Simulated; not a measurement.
# Ti3NbAl12 (Ti on 75 % of the Nb sites, one arrangement): spectral function in the small cell's zone

Aim: the bands of Ti3NbAl12 (Ti on 75 % of the Nb sites, one arrangement) unfolded onto the small cell's zone, to see what the second element does to them.

Calculated with an electronic-structure code; DFT, PBE, plane-wave PAW, default files, scalar-relativistic.

The structure was built from a prototype and need not be the compound's stable phase.

## (1) Starting point

It takes space group Cmcm (No. 63, orthorhombic). Conventional cell: a = 10.819 Å, b = 10.819 Å, c = 8.567 Å, α = 90.00°, β = 90.00°, γ = 90.00°. Nearest to Ti lie 12 Al at 2.70 to 2.87 Å. Nearest to Nb lie 12 Al at 2.70 to 2.87 Å. Al has 8 Al at 2.70 to 2.87 Å and 3 Ti at 2.87 Å and 1 Nb at 2.87 Å nearest. Nearest to Al lie 8 Al at 2.70 to 2.87 Å and 2 Ti at 2.87 Å and 2 Nb at 2.87 Å. Al has 8 Al at 2.70 to 2.87 Å and 4 Ti at 2.87 Å nearest. It derives from NbAl3. How the cell was made: substitutional alloy; site: Nb; solute: Ti; fraction 0.75; sites picked by the rule 'layered', which a small cell need not show; lattice typed at the start. Farther neighbours are not listed.

## (2) Relaxing the atoms

Atoms near a foreign or missing neighbour move off the ideal sites, so they are relaxed first.

File input.yaml:

```yaml
crystal:
  lattice:
    - [7.6503032366, 0.0, 0.0]
    - [0.0, 7.6503032366, 0.0]
    - [0.0, 0.0, 8.5672283689]
  atoms:
    - { symbol: Ti, position: [0.0, 0.0, 0.0] }
    - { symbol: Nb, position: [0.5, 0.0, 0.0] }
    - { symbol: Ti, position: [0.0, 0.5, 0.0] }
    - { symbol: Ti, position: [0.25, 0.25, 0.5] }
    - { symbol: Ti, position: [0.5, 0.5, 0.0] }
    - { symbol: Nb, position: [0.75, 0.25, 0.5] }
    - { symbol: Ti, position: [0.25, 0.75, 0.5] }
    - { symbol: Ti, position: [0.75, 0.75, 0.5] }
    - { symbol: Al, position: [0.25, 0.0, 0.25] }
    - { symbol: Al, position: [0.75, 0.0, 0.25] }
    - { symbol: Al, position: [0.25, 0.5, 0.25] }
    - { symbol: Al, position: [0.5, 0.25, 0.75] }
    - { symbol: Al, position: [0.75, 0.5, 0.25] }
    - { symbol: Al, position: [0.0, 0.25, 0.75] }
    - { symbol: Al, position: [0.5, 0.75, 0.75] }
    - { symbol: Al, position: [0.0, 0.75, 0.75] }
    - { symbol: Al, position: [0.0, 0.25, 0.25] }
    - { symbol: Al, position: [0.5, 0.25, 0.25] }
    - { symbol: Al, position: [0.0, 0.75, 0.25] }
    - { symbol: Al, position: [0.25, 0.5, 0.75] }
    - { symbol: Al, position: [0.5, 0.75, 0.25] }
    - { symbol: Al, position: [0.75, 0.5, 0.75] }
    - { symbol: Al, position: [0.25, 0.0, 0.75] }
    - { symbol: Al, position: [0.75, 0.0, 0.75] }
    - { symbol: Al, position: [0.0, 0.0, 0.5] }
    - { symbol: Al, position: [0.5, 0.0, 0.5] }
    - { symbol: Al, position: [0.0, 0.5, 0.5] }
    - { symbol: Al, position: [0.25, 0.25, 0.0] }
    - { symbol: Al, position: [0.5, 0.5, 0.5] }
    - { symbol: Al, position: [0.75, 0.25, 0.0] }
    - { symbol: Al, position: [0.25, 0.75, 0.0] }
    - { symbol: Al, position: [0.75, 0.75, 0.0] }
kpoints:
  mp_grid: { grid: [4, 4, 4] }
scf:
  occupations: { method: fermi_dirac, width: 0.05 }
  n_extra_bands: 32
hamiltonian:
  xc: pbe
  pseudopotentials: { kind: paw }
output:
  forces: true
relax:
  f_tol: 0.04
  max_steps: 40
```

Run with:

```sh
$ dft run input.yaml --threads 8 --pin off --max-ram 12288MiB --backend cpu --events-out ev --progress --plain --runs-dir out
```

Numbers of over 12 decimals in the logs are rounded to 6 here.

Output:

```text
scf.n_extra_bands = 32 over 85 filled bands (N_el = 170.0): the run solves 117 bands
Engine: dft, x86_64-unknown-linux-gnu
Pseudopotentials: kind: paw
Pseudopotential: Ti, paw, valence charge 12, recommended cutoff 420 eV (normal), Ti.paw
Pseudopotential: Nb, paw, valence charge 13, recommended cutoff 420 eV (normal), Nb.paw
Pseudopotential: Al, paw, valence charge 3, recommended cutoff 420 eV (normal), Al.paw
Functional definition: PBE
  parameter kappa = 0.804
  parameter beta = 0.066725
  exchange = pbe_x(kappa = kappa, mu = beta*pi^2/3)
  correlation = pbe_c(beta = beta)
Crystal: 32 atoms, lattice volume = 501.415 Å³
Basis set: ecut = 420 eV, 9729 PW (Γ), exchange–correlation on 108×108×120 points (8 copies of the dense FFT grid, shifted against one another)
Bands: 117, of which v1, the nominal top of the filled ones, is band 85 counted from 1 (84 counted from 0)
Symmetry: 8 space group operations
Space group: Cmcm (ITA 63), of the structure as read, at distance tolerance 7.9e-5 Å
k-points: 21 of 64
Non-local potential: Ti, projectors of the file, l = 0: 3, l = 1: 2, l = 2: 3, l = 3: 1
Non-local potential: Nb, projectors of the file, l = 0: 3, l = 1: 2, l = 2: 2, l = 3: 1
Non-local potential: Al, projectors of the file, l = 0: 2, l = 1: 2, l = 2: 1
PAW form: soft (Blöchl's): semilocal exchange-correlation on the pseudo side does not see the compensation charge
PAW one-centre angular grid: Ti, 590 points (default); XC on 64 Gauss nodes
PAW one-centre angular grid: Nb, 590 points (default); XC on 64 Gauss nodes
PAW one-centre angular grid: Al, 110 points (default); XC on 64 Gauss nodes
Initial density: superposition of atomic densities (neutral atoms: chi_scale 0, normalization atom), corrected by the library's trained network
Initial wavefunctions: pseudopotential atomic-orbital guess
Functional: x = pbe(κ = 0.804, μ = 0.219515), c = pbe(β = 0.066725)
SCF iter   1: F=—  HF=-37015.541030 eV  |F-HF|=—  |Δ(HF+E_count)|=         —  Δρ=3.04e-3  dr2=5.68e-2  ethr=1.77e-3  ⟨swp⟩=6.9  Hψ=11287  notcnv=0  defer=58
preconditioner: auto → Kerker (q_TF=auto, 2.278 Å⁻¹)  [metal: Δε(μ)=0.021 eV  Ē_g=5.469 eV  σ=0.050 eV  W_gap=0.10  n_scr=90 (ndim 8)  ℏωp=17.1 eV  f_vac=0.000  D(μ)=9.73/eV (n_scr^D=64)]
SCF iter   2: F=—  HF=-37015.536684 eV  |F-HF|=—  |Δ(HF+E_count)|=   4.35e-3  Δρ=1.64e-3  dr2=1.60e-2  ethr=3.34e-5  ⟨swp⟩=1.4  Hψ=2867  notcnv=0  defer=158
SCF iter   3: F=—  HF=-37015.535424 eV  |F-HF|=—  |Δ(HF+E_count)|=   1.26e-3  Δρ=2.76e-4  dr2=4.88e-4  ethr=9.42e-6  ⟨swp⟩=2.0  Hψ=2817  notcnv=0  defer=158
iter 4 did not close the SCF: its close was put off for the readings that it lacked (scf_convergence_deferred on its scf_iter line)
SCF iter   4: F=-37015.535307 eV  HF=-37015.535333 eV  |F-HF|=2.55e-5  |Δ(HF+E_count)|=   9.14e-5  Δρ=6.87e-5  dr2=3.29e-5  ethr=2.87e-7  ⟨swp⟩=2.0  Hψ=3124  notcnv=0  defer=158
iter 5 did not close the SCF: its close was put off for the readings that it lacked (scf_convergence_deferred on its scf_iter line)
SCF iter   5: F=-37015.535326 eV  HF=-37015.535326 eV  |F-HF|=4.87e-7  |Δ(HF+E_count)|=   6.46e-6  Δρ=1.54e-5  dr2=1.11e-6  ethr=1.94e-8  ⟨swp⟩=2.5  Hψ=3608  notcnv=0  defer=158
SCF iter   6: F=-37015.535326 eV  HF=-37015.535326 eV  |F-HF|=2.59e-8  |Δ(HF+E_count)|=   8.94e-8  Δρ=3.25e-6  dr2=5.92e-8  ethr=6.53e-10  ⟨swp⟩=1.0  Hψ=5732  notcnv=0
SCF 1 converged in 6 iterations: F = -37015.535326 eV  dr2 = 5.92e-8
  greatest PAW one-centre occupation: 0.999 electrons in one spin orbital (limit 2), on the Ti atom at site 6 (counted from 0), in its partial waves of l = 0
relax step   1: F+E_penalty+E_count = -37015.53532628 eV  Δ(F+E_penalty+E_count) = +0.000e0 eV  max|allowed force component| = 1.213e-1 eV/Å  Δτ_max = 0.0000 Å  (6 SCF iters, dr2 threshold 4.00e-5 eV, accepted)
Initial density: handed on by an earlier stage of this run
Initial wavefunctions: those handed on with the density
iter 1 solved again at ethr=1.19e-4 eV; its pass at ethr=3.10e-3 eV (dr2=2.03e-1 eV) is discarded
SCF iter   1: F=—  HF=-37015.557673 eV  |F-HF|=—  |Δ(HF+E_count)|=         —  Δρ=3.07e-3  dr2=2.04e-1  ethr=1.19e-4  ⟨swp⟩=1.0  Hψ=6218  notcnv=0  defer=298
preconditioner: auto → Kerker (q_TF=auto, 2.278 Å⁻¹)  [metal: Δε(μ)=0.018 eV  Ē_g=5.450 eV  σ=0.050 eV  W_gap=0.09  n_scr=90 (ndim 8)  ℏωp=17.1 eV  f_vac=0.000  D(μ)=9.87/eV (n_scr^D=64)]
SCF iter   2: F=—  HF=-37015.547071 eV  |F-HF|=—  |Δ(HF+E_count)|=   1.06e-2  Δρ=1.53e-3  dr2=5.63e-2  ethr=1.19e-4  ⟨swp⟩=1.0  Hψ=2155  notcnv=0  defer=298
SCF iter   3: F=—  HF=-37015.542932 eV  |F-HF|=—  |Δ(HF+E_count)|=   4.14e-3  Δρ=1.60e-4  dr2=3.67e-4  ethr=3.31e-5  ⟨swp⟩=1.8  Hψ=2296  notcnv=0  defer=298
SCF iter   4: F=—  HF=-37015.542929 eV  |F-HF|=—  |Δ(HF+E_count)|=   3.32e-6  Δρ=3.55e-5  dr2=1.04e-5  ethr=2.16e-7  ⟨swp⟩=2.3  Hψ=3140  notcnv=0  defer=298
SCF iter   5: F=—  HF=-37015.543416 eV  |F-HF|=—  |Δ(HF+E_count)|=   4.87e-4  Δρ=1.18e-5  dr2=1.01e-6  ethr=6.09e-9  ⟨swp⟩=2.3  Hψ=3624  notcnv=0  defer=298
SCF iter   6: F=-37015.543416 eV  HF=-37015.543416 eV  |F-HF|=2.26e-8  |Δ(HF+E_count)|=   1.85e-7  Δρ=2.34e-6  dr2=3.61e-8  ethr=5.88e-11  ⟨swp⟩=4.0  Hψ=6793  notcnv=0
SCF 2 converged in 6 iterations: F = -37015.543416 eV  dr2 = 3.61e-8
relax step   2: F+E_penalty+E_count = -37015.54341617 eV  Δ(F+E_penalty+E_count) = -8.090e-3 eV  max|allowed force component| = 7.530e-2 eV/Å  Δτ_max = 0.0237 Å  (6 SCF iters, accepted)
SCF iter   1: F=—  HF=-37015.551450 eV  |F-HF|=—  |Δ(HF+E_count)|=         —  Δρ=1.23e-3  dr2=3.29e-2  ethr=1.98e-4  ⟨swp⟩=2.4  Hψ=3507  notcnv=0  defer=306
preconditioner: auto → Kerker (q_TF=auto, 2.278 Å⁻¹)  [metal: Δε(μ)=0.022 eV  Ē_g=5.457 eV  σ=0.050 eV  W_gap=0.11  n_scr=90 (ndim 8)  ℏωp=17.1 eV  f_vac=0.000  D(μ)=9.89/eV (n_scr^D=64)]
SCF iter   2: F=—  HF=-37015.550000 eV  |F-HF|=—  |Δ(HF+E_count)|=   1.45e-3  Δρ=6.14e-4  dr2=9.17e-3  ethr=1.94e-5  ⟨swp⟩=1.0  Hψ=2839  notcnv=0  defer=302
SCF iter   3: F=—  HF=-37015.549319 eV  |F-HF|=—  |Δ(HF+E_count)|=   6.81e-4  Δρ=6.65e-5  dr2=6.44e-5  ethr=5.40e-6  ⟨swp⟩=1.9  Hψ=2290  notcnv=0  defer=302
SCF iter   4: F=—  HF=-37015.549831 eV  |F-HF|=—  |Δ(HF+E_count)|=   5.13e-4  Δρ=1.43e-5  dr2=2.10e-6  ethr=3.79e-8  ⟨swp⟩=2.4  Hψ=3120  notcnv=0  defer=302
SCF iter   5: F=—  HF=-37015.549831 eV  |F-HF|=—  |Δ(HF+E_count)|=   4.53e-7  Δρ=4.66e-6  dr2=1.55e-7  ethr=1.23e-9  ⟨swp⟩=2.1  Hψ=3149  notcnv=0  defer=302
SCF iter   6: F=-37015.549831 eV  HF=-37015.549831 eV  |F-HF|=2.94e-9  |Δ(HF+E_count)|=   2.65e-8  Δρ=9.79e-7  dr2=4.85e-9  ethr=5.88e-11  ⟨swp⟩=3.7  Hψ=6194  notcnv=0
SCF 3 converged in 6 iterations: F = -37015.549831 eV  dr2 = 4.85e-9
relax step   3: F+E_penalty+E_count = -37015.54983090 eV  Δ(F+E_penalty+E_count) = -6.415e-3 eV  max|allowed force component| = 8.238e-3 eV/Å  Δτ_max = 0.0094 Å  (6 SCF iters, accepted)
SCF converged after 6 iterations
Free energy (F): -37015.549831 eV
Harris-Foulkes:  -37015.549831 eV  (|F-HF|=2.94e-9)
Internal energy: -37015.466775 eV  (E = F + TS)
E sigma→0 (E₀):  -37015.508303 eV
Entropy (-TS):   -0.083056 eV (-2.595 meV/atom)
Fermi energy:    10.122951 eV
--- Per-component energies (eV) ---
  E_band       = -1092.454739
  E_kinetic    = 2999.750336
  E_local      = -9354.498077  (includes V_loc(G=0)·N_el)
  E_nonlocal   = 545.768457
  E_hartree    = 3962.725122
  E_xc         = -1903.493988
  E_vxc        = -1871.086918  (∫ρ·V_xc dr)
  E_paw        = -23657.531904  (= ΣΔE_a)
  E_vpaw       = -1337.836108  (= ΣTr[D̂ρ^β])
  E_aug_tail   = 0.000686  (compensation charges beyond the density's cutoff)
  E_ewald      = -9608.187407
  E_smearing   = -0.083056  (= −TS)
  E_closure    = -0.000000  (closes the sum)
  Σ components = -37015.549831   (vs F -37015.549831, Δ=0.00e0)
--- Forces (eV/Å), atoms counted from 1 ---
  atom   1  Ti    -0.00137704    -0.00125367     0.00000000
  atom   2  Nb    -0.00823822    -0.00823822     0.00000000
  atom   3  Ti    -0.00252717    -0.00252717     0.00000000
  atom   4  Ti     0.00137704     0.00125367     0.00000000
  atom   5  Ti    -0.00125367    -0.00137704     0.00000000
  atom   6  Nb     0.00823822     0.00823822     0.00000000
  atom   7  Ti     0.00252717     0.00252717     0.00000000
  atom   8  Ti     0.00125367     0.00137704     0.00000000
  atom   9  Al     0.00104672     0.00269557    -0.00129882
  atom  10  Al     0.00052171    -0.00052171    -0.00000000
  atom  11  Al     0.00221177    -0.00221177     0.00000000
  atom  12  Al    -0.00052171     0.00052171    -0.00000000
  atom  13  Al    -0.00269557    -0.00104672     0.00129882
  atom  14  Al    -0.00104672    -0.00269557    -0.00129882
  atom  15  Al     0.00269557     0.00104672     0.00129882
  atom  16  Al    -0.00221177     0.00221177     0.00000000
  atom  17  Al    -0.00104672    -0.00269557     0.00129882
  atom  18  Al    -0.00052171     0.00052171     0.00000000
  atom  19  Al    -0.00221177     0.00221177     0.00000000
  atom  20  Al     0.00221177    -0.00221177     0.00000000
  atom  21  Al     0.00269557     0.00104672    -0.00129882
  atom  22  Al    -0.00269557    -0.00104672    -0.00129882
  atom  23  Al     0.00104672     0.00269557     0.00129882
  atom  24  Al     0.00052171    -0.00052171     0.00000000
  atom  25  Al    -0.00189489     0.00007683     0.00000000
  atom  26  Al    -0.00087316    -0.00087316     0.00000000
  atom  27  Al    -0.00168723    -0.00168723     0.00000000
  atom  28  Al     0.00189489    -0.00007683     0.00000000
  atom  29  Al     0.00007683    -0.00189489     0.00000000
  atom  30  Al     0.00087316     0.00087316     0.00000000
  atom  31  Al     0.00168723     0.00168723     0.00000000
  atom  32  Al    -0.00007683     0.00189489     0.00000000
  max |Σ_I F_I| component: 1.30e-18 eV/Å
--- Relaxed structure (3 steps of the walk, 3 accepted, 0 SCFs on fresh bases) ---
  F+E_penalty+E_count = -37015.54983090 eV   max|allowed force component| = 8.238e-3 eV/Å
  atoms:
    - { symbol: Ti, position: [0.000299005, -0.000468352, 0] }
    - { symbol: Nb, position: [0.499654, -0.000346275, 0] }
    - { symbol: Ti, position: [0.000415392, 0.500415, 0] }
    - { symbol: Ti, position: [0.249701, 0.250468, 0.500000] }
    - { symbol: Ti, position: [0.499532, 0.500299, 0] }
    - { symbol: Nb, position: [0.750346, 0.250346, 0.500000] }
    - { symbol: Ti, position: [0.249585, 0.749585, 0.500000] }
    - { symbol: Ti, position: [0.750468, 0.749701, 0.500000] }
    - { symbol: Al, position: [0.249751, 0.000225126, 0.251136] }
    - { symbol: Al, position: [0.750352, -0.000351853, 0.250000] }
    - { symbol: Al, position: [0.250220, 0.499780, 0.250000] }
    - { symbol: Al, position: [0.499648, 0.250352, 0.75] }
    - { symbol: Al, position: [0.749775, 0.500249, 0.248864] }
    - { symbol: Al, position: [0.000248853, 0.249775, 0.751136] }
    - { symbol: Al, position: [0.500225, 0.749751, 0.748864] }
    - { symbol: Al, position: [-0.000220362, 0.750220, 0.75] }
    - { symbol: Al, position: [0.000248853, 0.249775, 0.248864] }
    - { symbol: Al, position: [0.499648, 0.250352, 0.250000] }
    - { symbol: Al, position: [-0.000220362, 0.750220, 0.250000] }
    - { symbol: Al, position: [0.250220, 0.499780, 0.75] }
    - { symbol: Al, position: [0.500225, 0.749751, 0.251136] }
    - { symbol: Al, position: [0.749775, 0.500249, 0.751136] }
    - { symbol: Al, position: [0.249751, 0.000225126, 0.748864] }
    - { symbol: Al, position: [0.750352, -0.000351853, 0.75] }
    - { symbol: Al, position: [0.00129467, -0.00119456, 0.500000] }
    - { symbol: Al, position: [0.498776, -0.00122428, 0.500000] }
    - { symbol: Al, position: [0.00131918, 0.501319, 0.500000] }
    - { symbol: Al, position: [0.248705, 0.251195, 0] }
    - { symbol: Al, position: [0.498805, 0.501295, 0.500000] }
    - { symbol: Al, position: [0.751224, 0.251224, 0] }
    - { symbol: Al, position: [0.248681, 0.748681, 0] }
    - { symbol: Al, position: [0.751195, 0.748705, 0] }
```

Run time: 24 s. Hardware: 8 threads of Intel Xeon at 2.80GHz (Skylake/Cascade Lake), shared host; peak memory 3.3 GiB; 2.5 min of CPU time.

Relaxation path:

```tsv
step	energy less that of the first step (eV)	largest force component (eV/Å)
1	0.0000	0.1213
2	-0.0081	0.0753
3	-0.0145	0.0082
```

The run keeps the 8 symmetry operations that it works with, so distortions that break them were not tested.

The atoms that moved most (Å):

```tsv
atom	dx	dy	dz	length
Al31	-0.010	-0.010	0.000	0.014
Al27	0.010	0.010	0.000	0.014
Al29	-0.009	0.010	0.000	0.013
Al32	0.009	-0.010	0.000	0.013
Al28	-0.010	0.009	0.000	0.013
Al25	0.010	-0.009	0.000	0.013
Al30	0.009	0.009	0.000	0.013
Al26	-0.009	-0.009	0.000	0.013
```

The relaxed structure:

```cif
data_structure
_symmetry_space_group_name_H-M 'P 1'
_symmetry_Int_Tables_number 1
_cell_length_a 7.6503
_cell_length_b 7.6503
_cell_length_c 8.5672
_cell_angle_alpha 90.000
_cell_angle_beta 90.000
_cell_angle_gamma 90.000
_cell_volume 501.42
loop_
_atom_site_label
_atom_site_type_symbol
_atom_site_fract_x
_atom_site_fract_y
_atom_site_fract_z
_atom_site_occupancy
Ti1 Ti 0.00030 0.99953 0.00000 1
Nb2 Nb 0.49965 0.99965 0.00000 1
Ti3 Ti 0.00042 0.50042 0.00000 1
Ti4 Ti 0.24970 0.25047 0.50000 1
Ti5 Ti 0.49953 0.50030 0.00000 1
Nb6 Nb 0.75035 0.25035 0.50000 1
Ti7 Ti 0.24958 0.74958 0.50000 1
Ti8 Ti 0.75047 0.74970 0.50000 1
Al9 Al 0.24975 0.00023 0.25114 1
Al10 Al 0.75035 0.99965 0.25000 1
Al11 Al 0.25022 0.49978 0.25000 1
Al12 Al 0.49965 0.25035 0.75000 1
Al13 Al 0.74977 0.50025 0.24886 1
Al14 Al 0.00025 0.24977 0.75114 1
Al15 Al 0.50023 0.74975 0.74886 1
Al16 Al 0.99978 0.75022 0.75000 1
Al17 Al 0.00025 0.24977 0.24886 1
Al18 Al 0.49965 0.25035 0.25000 1
Al19 Al 0.99978 0.75022 0.25000 1
Al20 Al 0.25022 0.49978 0.75000 1
Al21 Al 0.50023 0.74975 0.25114 1
Al22 Al 0.74977 0.50025 0.75114 1
Al23 Al 0.24975 0.00023 0.74886 1
Al24 Al 0.75035 0.99965 0.75000 1
Al25 Al 0.00129 0.99881 0.50000 1
Al26 Al 0.49878 0.99878 0.50000 1
Al27 Al 0.00132 0.50132 0.50000 1
Al28 Al 0.24871 0.25119 0.00000 1
Al29 Al 0.49881 0.50129 0.50000 1
Al30 Al 0.75122 0.25122 0.00000 1
Al31 Al 0.24868 0.74868 0.00000 1
Al32 Al 0.75119 0.74871 0.00000 1
```

Numbers from this step:

```yaml
free_energy: -37015.5498 eV
energy_at_zero_smearing: -37015.5083 eV
smearing_term_ts: 0.08306 eV
fermi_energy: 10.12 eV
symmetry_operations: 8
```

The relaxation ends 0.5 meV an atom lower, with a largest force component of 0.0082 eV/Å.

(Continued in part 2 of 3.)

[Logs are printed without paths, hosts, clocks, repeated set-up lines and the standing remarks that a program may print on its own settings, such as how far it seeks lower states.]

[Hosts, paths, dates, database ids (printed as entryN), source tags and the programs' standing remarks are cut or masked in the printed files.]

[Maps of the electrostatic potential energy from the program leave out the sawtooth potential of an applied field or a dipole correction, so their vacuum need not be flat; work functions include it.]
